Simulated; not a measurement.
# Quasiparticle gap of WSi2N4/WSi2N4 (MoSi2N4 type multilayer), part 3 of 3

How far does one-shot GW move the PBEsol gap of WSi2N4/WSi2N4 (MoSi2N4 type multilayer)?

PBEsol, then G0W0 on it, plane waves, PAW. Known limits of the many-body steps: not at the basis limit; coarse mesh for a sheet; no spin-orbit coupling.

So far. Step 3 (The PBEsol band structure): The gap is indirect, with the least direct gap 0.45 eV higher. Step 4 (One-shot GW): The gap on the mesh goes from 1.99 eV to 2.79 eV, a correction of +0.81 eV. Between the two edge states, bare exchange in place of the xc potential would open the gap by 5.26 eV, and correlation takes back 4.46 eV.

### 5. What spin-orbit coupling does to the gap

The many-body steps leave out spin-orbit coupling, so its effect is taken from a two-component run, with twice the bands.

This step: DFT, PBEsol with spin-orbit coupling, plane waves, PAW; PAW set soft_1.

Input file input.yaml:

```yaml
crystal:
  lattice:
    - [2.8846045649, 0.0, 0.0]
    - [-1.4423022824, 2.4981408331, 0.0]
    - [0.0, 0.0, 56.3]
  atoms:
    - { symbol: W, position: [0.0, 0.0, 0.4146909965] }
    - { symbol: "N", position: [0.3333333333, 0.6666666667, 0.4367318954] }
    - { symbol: "N", position: [0.3333333333, 0.6666666667, 0.3926288742] }
    - { symbol: Si, position: [0.3333333333, 0.6666666667, 0.4675196504] }
    - { symbol: Si, position: [0.3333333333, 0.6666666667, 0.3618092431] }
    - { symbol: "N", position: [0.6666666667, 0.3333333333, 0.4763229535] }
    - { symbol: "N", position: [0.6666666667, 0.3333333333, 0.3528021674] }
    - { symbol: W, position: [0.0, 0.0, 0.5853090035] }
    - { symbol: "N", position: [0.6666666667, 0.3333333333, 0.6073711258] }
    - { symbol: "N", position: [0.6666666667, 0.3333333333, 0.5632681046] }
    - { symbol: Si, position: [0.6666666667, 0.3333333333, 0.6381907569] }
    - { symbol: Si, position: [0.6666666667, 0.3333333333, 0.5324803496] }
    - { symbol: "N", position: [0.3333333333, 0.6666666667, 0.6471978326] }
    - { symbol: "N", position: [0.3333333333, 0.6666666667, 0.5236770465] }
  periodic: [true, true, false]
kpoints:
  mp_grid: { grid: [9, 9, 1] }
  band_path:
    path: [[0.0, 0.0, 0.0], [0.5, 0.0, 0.0], [0.3333333333, 0.3333333333, 0.0]]
    npoints: 1
hamiltonian:
  xc: pbesol
  pseudopotentials: { kind: paw_fr, paw: { folder: soft_1 }, xc_functional: pbe }
scf:
  occupations: { method: fixed }
  n_extra_bands: 16
magnetization:
  noncollinear: true
  spin_orbit: true
output:
  eigenvalues: true
  forces: true
  stress: true
  write_density: true
  write_potential: true
  elf: true
  volumetric_format: npy
```

Launch:

```
$ dft run input.yaml --threads 2 --pin off --max-ram 92160MiB --backend cuda --events-out ev --progress --plain --runs-dir out --devices 1 --max-vram 13GiB
```

Numbers of over 12 decimals in the logs are rounded to 6 here.

The program printed:

```text
[...]
GPUs: using 1 of 1 available (devices: 1).
[...]
non-collinear run that drives no moment, with spin-orbit: no starting moment large enough to seed its density (crystal.atoms[].spin), no starting occupations that ask for one, no magnetisation constraint and no magnetic field, so the semilocal B_xc is pinned to zero
[...]
GPU FFT provider: cuFFT
GPU libraries: cuBLAS 13.8.2, cuFFT 12.4.0, cuSOLVER 12.3.4
Crystal: 14 atoms, lattice volume = 405.706 Å³
Basis set: ecut = 420 eV, 7917 PW (Γ), exchange–correlation on 40×40×768 points (8 copies of the dense FFT grid, shifted against one another)
Bands: 100, of which v1, the nominal top of the filled ones, is band 84 counted from 1 (83 counted from 0)
Symmetry: 12 space group operations + 12 with time reversal
[...]
k-points: 12 of 81
Projection manifold: j_resolved (fully-relativistic pseudo-atomic orbitals)
[...]
GPU buffer pool allocated for 153600 grid points (all kernels)
[...]
SCF iter   1: F=—  HF=-26106.418909 eV  |F-HF|=—  |Δ(HF+E_count)|=         —  Δρ=1.04e-1  dr2=4.76e1  dr2_m=0.00e0 (ungated)  ethr=3.10e-3  |M|=0.00e0 ∫|m|=0.00e0 μB  |m|>n=0.0e0 m-floor=0.0e0 τ_xc=0.0e0  β_m=0.30  ⟨swp⟩=8.1  Hψ=4391  notcnv=0  defer=142
[...]
spin=Noncollinear: Resta preconditioning applied to the charge; magnetization (m_x, m_y, m_z) channels mix plain (no charge-response kernel on spin).
[...]
Internal energy: -26092.396313 eV  (E = F + TS)
E sigma→0 (E₀):  -26092.396313 eV
Fermi energy:    -5.087253 eV
[...]
--- Forces (eV/Å), atoms counted from 1 ---
  atom   1  W     -0.00000000     0.00000000    -0.03927648
  atom   2  N      0.00000000    -0.00000000     0.00146923
  atom   3  N      0.00000000    -0.00000000    -0.01853047
  atom   4  Si     0.00000000    -0.00000000    -0.00632288
  atom   5  Si     0.00000000    -0.00000000    -0.08406903
  atom   6  N     -0.00000000     0.00000000     0.00401039
  atom   7  N     -0.00000000     0.00000000    -0.03787542
  atom   8  W      0.00000000    -0.00000000     0.03927648
  atom   9  N     -0.00000000     0.00000000     0.01853047
  atom  10  N      0.00000000     0.00000000    -0.00146923
  atom  11  Si     0.00000000     0.00000000     0.08406903
  atom  12  Si     0.00000000     0.00000000     0.00632288
  atom  13  N      0.00000000    -0.00000000     0.03787542
  atom  14  N      0.00000000    -0.00000000    -0.00401039
  max |Σ_I F_I| component: 4.16e-17 eV/Å
--- 2D stress c σ (N/m, compression-positive) ---
        7.212388      -0.000000       0.000000
       -0.000000       7.212388       0.000000
        0.000000       0.000000       0.000000
  P = ½ c Tr σ = 7.2124 N/m
--- Band table (eV; the first three rows and the last of 12) ---
  k-point 0: bands = [... 80 lower, -5.2068, -5.2068, -5.0873, -5.0873, -2.4034, -2.4034, -2.4019, -2.4019, ... 12 higher]
  k-point 1: bands = [... 80 lower, -5.4810, -5.4810, -5.4327, -5.4327, -2.5405, -2.5405, -2.4708, -2.4708, ... 12 higher]
  k-point 2: bands = [... 80 lower, -6.2860, -6.2860, -6.2651, -6.2651, -2.3966, -2.3966, -2.3220, -2.3220, ... 12 higher]
  k-point 11: bands = [... 80 lower, -5.7262, -5.7262, -5.3268, -5.3268, -3.1140, -3.1140, -3.1059, -3.1059, ... 12 higher]
  ° read free of the cell's end (the report's vacuum.weakly_bound_levels)
[key lines of the parts left out:]
SCF converged after 12 iterations
Magnetization: |M| = 0.0000 μB,  M = (+0.0000, +0.0000, +0.0000) μB
Free energy (F): -26092.396313 eV
```

It took 13 s on 1 × NVIDIA H100 80GB HBM3 (shared by 6 runs) with 2 threads of AMD EPYC 7R13 (Zen 3), shared host; peak memory 1.4 GiB.

This step gave:

```
gap                             : 1.973 eV
valence top at                  : Γ
conduction bottom at            : K
least direct gap                : 2.213 eV
cell height                     : 56.3 Å
thickness between outer atoms   : 16.57 Å
ionisation potential (top face) : 5.087 eV
electron affinity (top face)    : 3.114 eV
```

The gap stands −0.01 eV against PBEsol.

With spin-orbit coupling the PBEsol gap goes from 1.985 eV to 1.973 eV, a change of −0.012 eV, read at the same corners and edge points and on the mesh. Added to the G0W0 gap, 2.793 eV, it gives 2.781 eV.

### 6. Outcome

| Property | Result |
| --- | --- |
| PBEsol gap | 1.99 eV, indirect |
| G0W0 gap on the mesh | 2.79 eV, from k = Γ to k = (0.333, 0.333, 0.000) |
| with the spin-orbit change | 2.78 eV |
| GW settings | 9×9×1 mesh, 482 empty bands, screening to 65 eV, PAW set soft_1 files |
| known limits | not at the basis limit; coarse mesh for a sheet |

In words: The correction moves the gap on the mesh from 1.99 eV to 2.79 eV (+0.81 eV): the valence edge shifts by +0.13 eV and the conduction edge by +0.94 eV on the run's own scale; in a sheet such absolute shifts are far from their band limit. Z is 0.78 and 0.78 at the edges, as usual for well-defined quasiparticles. The GW step took 2.2 min, about 13 times the 9.9 s of the PBEsol step. Bands and cutoff are finite, so the gap is not at the basis limit. The miss can reach some tenths of an eV and take either sign; the mesh is an error of its own. The mesh in the plane is coarse for a sheet; gap and any exciton binding can still move on denser ones.

[Paths, hosts, dates, memory and timing lines, banners, echoed tables and standing remarks are left out of the program output.]

[Logs are printed without paths, hosts, clocks, repeated set-up lines and the standing remarks that a program may print on its own settings, such as how far it seeks lower states.]

[Runs of the session that timed out or met a known fault of the program may be left out.]

[Cells called generated may have been cut or substituted from an entry of the Crystallography Open Database or the Materials Project.]

[Hosts, paths, dates, database ids (printed as entryN), source tags and the programs' standing remarks are cut or masked in the printed files.]
